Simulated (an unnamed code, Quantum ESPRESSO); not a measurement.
# Work function of Ta(100), 5 layers, one monolayer of P on bridge sites, part 3 of 6

Aim: the work function of each face of Ta(100), 5 layers, one monolayer of P on bridge sites, and how it moves with functional, pseudopotentials and boundary condition.

Quantum ESPRESSO 7.5; plane-wave DFT, PBE, GBRV ultrasoft pseudopotentials; geometry and cross-check by the unnamed code with PAW datasets.

So far. Step 4 (Potential by pp.x): The vacuum is flat to 1.1 meV/Å, so its level is well defined. Inside the slab the curve depends on the local part of the pseudopotentials; only the vacuum level has a meaning of its own. Step 5 (Planar and running averages): Where the running mean is not flat inside, average.x's window, rounded to the grid, doesn't match the spacings there.

### 6. Valence density

plot_num = 0 writes the valence density.

The input, rho.in:

```
&inputpp
  prefix = 'scf'
  outdir = './out'
  filplot = 'rho.dat'
  plot_num = 0
/
```

Started as:

```bash
$ OMP_NUM_THREADS=1 mpirun -n 4 pp.x -in rho.in > rho.out
```

The log of the run:

```text
[banner, memory and clock lines left out]
Program POST-PROC v.7.5 starts

          URL

     ./out/scf.save/

     IMPORTANT: XC functional enforced from input :
     Exchange-correlation= PBE
                           (   1   4   3   4   0   0   0)
     Any further DFT definition will be discarded
     Please, verify this is what you really want

     negative rho (up, down):  4.910E-01 0.000E+00

     Adding external electric field

     Computed dipole along edir(3) :
        Dipole               -0.1413 Ry au,         -0.3593 Debye
        Dipole field         -0.0009 Ry au,

        Potential amp.        0.0872 Ry
        Total length         46.4782 bohr

     Calling punch_plot, plot_num =   0
     Writing data to file  rho.dat
     Message from routine chdens:
     namelist plot not found or invalid, exiting
```

This step gave:

- electrons by integration: 70.00 e

The valence density, planar mean oscillates, so the rows of the table below give means over windows of 1 Å about each position, cut where the curve ends. Its maxima inside the range that stand out by 2 % of the span (Å: e/Å³): 8.1: 0.847, 8.5: 0.881, 9.7: 0.897, 10.2: 0.885, 11.4: 0.894, 11.8: 0.894, 13.1: 0.889, 13.6: 0.898, 14.7: 0.874, 15.1: 0.848. Its minima: 8.3: 0.825, 9.1: 0.436, 9.9: 0.846, 10.8: 0.430, 11.6: 0.841, 12.4: 0.411, 13.3: 0.843, 14.1: 0.434, 14.9: 0.811.

Mean over planes. Valence density, planar mean against z; means over each step:

```
z (Å)  valence density, planar mean (e/Å³)
    3                               2.0e-5
    4                               1.6e-4
    5                              0.00124
    6                              0.00957
    7                               0.0769
    8                                0.679
    9                                0.626
   10                                0.838
   11                                0.642
   12                                0.707
   13                                0.751
   14                                0.630
   15                                0.803
   16                                0.339
   17                                0.231
   18                               0.0532
   19                              0.00309
   20                               1.6e-4
   21                               9.5e-6
```

Valence density in the ca plane at fractional y = 0.000, with atoms of Ta and P within 0.2 Å of it. It is the smooth field of the valence electrons, not physical close to the nuclei.

Ten even steps from '0' (-2.0 e/Å³) to '9' (4.3 e/Å³), each cell a mean:
```
88884333479794333379795333333333333333333333
57753333347753333346764433333333333333333333
33433333333433333333444444433333333333333333
33333333333333333333334434333333333333333333
33333333333333333333334444333333333333333333
33333333333333333333334443433333333333333333
45543333345543333345544444333333333333333333
79974333369974333359985333333333333333333333
94294333485195333377096333333333333333333333
```
Columns run along c (16.0 Å, from fractional 0.31 to 0.93 of the cell), rows up along a (3.3 Å). Atoms in or near the plane, at fractional coordinates: Ta at (0.32, 0.00), Ta at (0.45, 0.00), Ta at (0.58, 0.00), P at (0.65, 0.50).

The density integrates to 70.000 electrons, as the 70 of the input ask.

### 7. Projections on atomic orbitals

Projections on atomic orbitals tell which layers and orbitals hold the states near the zero of energy.

The input, pdos.in:

```
&projwfc
  prefix = 'scf'
  outdir = './out'
  filpdos = 'pdos'
  Emin = -4.2
  Emax = 7.8
  DeltaE = 0.1
  ngauss = 0
  degauss = 0.01
/
```

Started as:

```bash
$ OMP_NUM_THREADS=1 mpirun -n 4 projwfc.x -in pdos.in > pdos.out
```

The log of the run:

```text
[banner, memory and clock lines left out]
Program PROJWFC v.7.5 starts

          URL

     ./out/scf.save/

     IMPORTANT: XC functional enforced from input :
     Exchange-correlation= PBE
                           (   1   4   3   4   0   0   0)
     Any further DFT definition will be discarded
     Please, verify this is what you really want

     negative rho (up, down):  4.910E-01 0.000E+00

     Adding external electric field

     Computed dipole along edir(3) :
        Dipole               -0.1413 Ry au,         -0.3593 Debye
        Dipole field         -0.0009 Ry au,

        Potential amp.        0.0872 Ry
        Total length         46.4782 bohr

     Gaussian broadening (read from input): ngauss,degauss=   0    0.010000

     Calling projwave ....
     one sub-group per band group will be used

     linear algebra parallelized on   4 procs

  Problem Sizes
  natomwfc =           69
  nx       =           35
  nbnd     =           42
  nkstot   =           34
  npwx     =         2104
  nkb      =          143

     Atomic states used for projection
     (read from pseudopotential files):

     state #   1: atom   1 (Ta ), wfc  1 (l=0 m= 1)
     state #   2: atom   1 (Ta ), wfc  2 (l=1 m= 1)
     state #   3: atom   1 (Ta ), wfc  2 (l=1 m= 2)
     state #   4: atom   1 (Ta ), wfc  2 (l=1 m= 3)
     state #   5: atom   1 (Ta ), wfc  3 (l=2 m= 1)
     state #   6: atom   1 (Ta ), wfc  3 (l=2 m= 2)
     state #   7: atom   1 (Ta ), wfc  3 (l=2 m= 3)
     state #   8: atom   1 (Ta ), wfc  3 (l=2 m= 4)
     state #   9: atom   1 (Ta ), wfc  3 (l=2 m= 5)
     state #  10: atom   1 (Ta ), wfc  4 (l=0 m= 1)
     state #  11: atom   1 (Ta ), wfc  5 (l=1 m= 1)
     state #  12: atom   1 (Ta ), wfc  5 (l=1 m= 2)
     state #  13: atom   1 (Ta ), wfc  5 (l=1 m= 3)
     state #  14: atom   2 (Ta ), wfc  1 (l=0 m= 1)
     state #  15: atom   2 (Ta ), wfc  2 (l=1 m= 1)
     state #  16: atom   2 (Ta ), wfc  2 (l=1 m= 2)
     state #  17: atom   2 (Ta ), wfc  2 (l=1 m= 3)
     state #  18: atom   2 (Ta ), wfc  3 (l=2 m= 1)
     state #  19: atom   2 (Ta ), wfc  3 (l=2 m= 2)
     state #  20: atom   2 (Ta ), wfc  3 (l=2 m= 3)
     state #  21: atom   2 (Ta ), wfc  3 (l=2 m= 4)
     state #  22: atom   2 (Ta ), wfc  3 (l=2 m= 5)
     state #  23: atom   2 (Ta ), wfc  4 (l=0 m= 1)
     state #  24: atom   2 (Ta ), wfc  5 (l=1 m= 1)
     state #  25: atom   2 (Ta ), wfc  5 (l=1 m= 2)
     state #  26: atom   2 (Ta ), wfc  5 (l=1 m= 3)
     state #  27: atom   3 (Ta ), wfc  1 (l=0 m= 1)
     state #  28: atom   3 (Ta ), wfc  2 (l=1 m= 1)
     state #  29: atom   3 (Ta ), wfc  2 (l=1 m= 2)
     state #  30: atom   3 (Ta ), wfc  2 (l=1 m= 3)
     state #  31: atom   3 (Ta ), wfc  3 (l=2 m= 1)
     state #  32: atom   3 (Ta ), wfc  3 (l=2 m= 2)
     state #  33: atom   3 (Ta ), wfc  3 (l=2 m= 3)
     state #  34: atom   3 (Ta ), wfc  3 (l=2 m= 4)
     state #  35: atom   3 (Ta ), wfc  3 (l=2 m= 5)
     state #  36: atom   3 (Ta ), wfc  4 (l=0 m= 1)
     state #  37: atom   3 (Ta ), wfc  5 (l=1 m= 1)
     state #  38: atom   3 (Ta ), wfc  5 (l=1 m= 2)
     state #  39: atom   3 (Ta ), wfc  5 (l=1 m= 3)
     state #  40: atom   4 (Ta ), wfc  1 (l=0 m= 1)
     state #  41: atom   4 (Ta ), wfc  2 (l=1 m= 1)
     state #  42: atom   4 (Ta ), wfc  2 (l=1 m= 2)
     state #  43: atom   4 (Ta ), wfc  2 (l=1 m= 3)
     state #  44: atom   4 (Ta ), wfc  3 (l=2 m= 1)
     state #  45: atom   4 (Ta ), wfc  3 (l=2 m= 2)
     state #  46: atom   4 (Ta ), wfc  3 (l=2 m= 3)
     state #  47: atom   4 (Ta ), wfc  3 (l=2 m= 4)
     state #  48: atom   4 (Ta ), wfc  3 (l=2 m= 5)
     state #  49: atom   4 (Ta ), wfc  4 (l=0 m= 1)
     state #  50: atom   4 (Ta ), wfc  5 (l=1 m= 1)
     state #  51: atom   4 (Ta ), wfc  5 (l=1 m= 2)
     state #  52: atom   4 (Ta ), wfc  5 (l=1 m= 3)
     state #  53: atom   5 (Ta ), wfc  1 (l=0 m= 1)
     state #  54: atom   5 (Ta ), wfc  2 (l=1 m= 1)
     state #  55: atom   5 (Ta ), wfc  2 (l=1 m= 2)
     state #  56: atom   5 (Ta ), wfc  2 (l=1 m= 3)
     state #  57: atom   5 (Ta ), wfc  3 (l=2 m= 1)
     state #  58: atom   5 (Ta ), wfc  3 (l=2 m= 2)
     state #  59: atom   5 (Ta ), wfc  3 (l=2 m= 3)
     state #  60: atom   5 (Ta ), wfc  3 (l=2 m= 4)
     state #  61: atom   5 (Ta ), wfc  3 (l=2 m= 5)
     state #  62: atom   5 (Ta ), wfc  4 (l=0 m= 1)
     state #  63: atom   5 (Ta ), wfc  5 (l=1 m= 1)
     state #  64: atom   5 (Ta ), wfc  5 (l=1 m= 2)
     state #  65: atom   5 (Ta ), wfc  5 (l=1 m= 3)
     state #  66: atom   6 (P  ), wfc  1 (l=0 m= 1)
     state #  67: atom   6 (P  ), wfc  2 (l=1 m= 1)
     state #  68: atom   6 (P  ), wfc  2 (l=1 m= 2)
     state #  69: atom   6 (P  ), wfc  2 (l=1 m= 3)

[... projections of each state ...]
Lowdin Charges:

     Atom #   1: total charge =  12.8810, s =  2.4390,
     Atom #   1: total charge =  12.8810, p =  6.7951, pz=  2.1951, px=  2.2994, py=  2.3006,
     Atom #   1: total charge =  12.8810, d =  3.6469, dz2=  0.7718, dxz=  0.6913, dyz=  0.6993, dx2-y2=  0.7335, dxy=  0.7510,
     Atom #   2: total charge =  13.1031, s =  2.2991,
     Atom #   2: total charge =  13.1031, p =  7.0016, pz=  2.3513, px=  2.3245, py=  2.3258,
     Atom #   2: total charge =  13.1031, d =  3.8024, dz2=  0.6584, dxz=  0.8513, dyz=  0.8573, dx2-y2=  0.6268, dxy=  0.8086,
     Atom #   3: total charge =  12.9792, s =  2.2828,
     Atom #   3: total charge =  12.9792, p =  6.9151, pz=  2.3216, px=  2.3006, py=  2.2928,
     Atom #   3: total charge =  12.9792, d =  3.7814, dz2=  0.6162, dxz=  0.8225, dyz=  0.8148, dx2-y2=  0.7062, dxy=  0.8218,
     Atom #   4: total charge =  13.0527, s =  2.3029,
     Atom #   4: total charge =  13.0527, p =  6.9195, pz=  2.2904, px=  2.3209, py=  2.3082,
     Atom #   4: total charge =  13.0527, d =  3.8303, dz2=  0.6337, dxz=  0.8782, dyz=  0.8376, dx2-y2=  0.6544, dxy=  0.8263,
     Atom #   5: total charge =  13.2938, s =  2.3741,
     Atom #   5: total charge =  13.2938, p =  7.0195, pz=  2.3737, px=  2.3470, py=  2.2988,
     Atom #   5: total charge =  13.2938, d =  3.9002, dz2=  0.7436, dxz=  1.0142, dyz=  0.7344, dx2-y2=  0.7196, dxy=  0.6883,
     Atom #   6: total charge =   4.5996, s =  1.4840,
     Atom #   6: total charge =   4.5996, p =  3.1156, pz=  1.1384, px=  1.1150, py=  0.8622,
     Atom #   6: total charge =   4.5996, d =  0.0000, dz2=  0.0000, dxz=  0.0000, dyz=  0.0000, dx2-y2=  0.0000, dxy=  0.0000,
     Spilling Parameter:   0.0013
```

Read from the output:

| Item | Value |
| --- | --- |
| spilling of the projection | 0.0013 |

Projected DOS an atom over height of the atomic layer and energy from the Fermi level. Columns are the atomic layers from the bottom up.

Ten even steps from '0' (0.00 states/eV) to '9' (2.75 states/eV), each cell a mean:
```
722221
932342
533443
534431
545542
556542
544543
332233
121232
343332
343343
122222
122221
011100
011100
000000
000000
000000
000000
000000
000000
000000
```
Columns: height of the atomic layer (Å) from 8.3 to 16.7; rows upwards: energy from the Fermi level (eV) from -8.00 to 1.000.

The atomic orbitals miss 0.1 % of the occupied states; for empty states the projections can miss much more.

(Part 3 of 6 ends here.)

[Logs are printed without paths, hosts, clocks, repeated set-up lines and the standing remarks that a program may print on its own settings, such as how far it seeks lower states.]

[Hosts, paths, dates, database ids (printed as entryN), source tags and the programs' standing remarks are cut or masked in the printed files.]

[Maps of the electrostatic potential energy from the unnamed code leave out the sawtooth potential of an applied field or a dipole correction, so their vacuum need not be flat; planar profiles and work functions include it.]
